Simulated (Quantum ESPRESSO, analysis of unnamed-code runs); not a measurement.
Computed results, one entry a study. Some values are withheld and marked by numbers in brackets.

## SiC (F-43m):H_C (0), modes by finite differences (Quantum ESPRESSO)

The cell holds 54 atoms: 27 Si, 26 C and 1 H. Cell: a = 9.292 Å, b = 9.292 Å, c = 9.292 Å, α = 60.0°, β = 60.0°, γ = 60.0°. It derives from SiC. Nearest the centre at fractional (0.417, 0.417, 0.417): H28 at 1.45 Å, Si29 at 1.95 Å, Si27 at 1.96 Å, Si33 at 1.96 Å, Si45 at 2.22 Å, C16 at 3.05 Å, C30 at 3.07 Å, C26 at 3.08 Å.

* method: Quantum ESPRESSO plane-wave DFT, PBE, JTH 2.0 PBE potentials; relaxation of all atoms of a defect supercell at fixed charge in a uniform background (and 2 further levels or steps)
* program: Quantum ESPRESSO 7.5 and analysis of the unnamed code runs 0.2.0
* settings of one run: cutoff 544.228 eV, 115 bands, potential files Si: Si.GGA_PBE-JTH.UPF, H: H.GGA_PBE-JTH.UPF, C: C.GGA_PBE-JTH.UPF, valence Si: 4.0, H: 1.0, C: 4.0 e, potential kinds Si: paw, H: paw, C: paw
* cost: 49 runs, 61 min in all on 4 MPI ranks of Arm Neoverse V1, shared host (the runs of this entry)
* notes: The program’s warnings: negative rho. Limits: harmonic modes at zero temperature, one cell at the zone centre, and PBE’s own bond lengths, which move frequencies by a few per cent; hydrogen in a bridge or a short hydrogen bond is strongly anharmonic, and modes on the outer displaced atoms depend on the cut.
* atoms displaced: 8
* highest modes: 1673, 1127, 831, 819 cm⁻¹
* highest mode lies on: [1]

**Question.** What are the withheld values?

[1] highest mode lies on (Si27HC26 (H_C)): H28, share 0.96. The highest mode lies at 1673 cm⁻¹, with a share of 0.96 on H28.

[Hosts, paths, dates, database ids (printed as entryN), source tags and the programs' standing remarks are cut or masked in the printed files.]
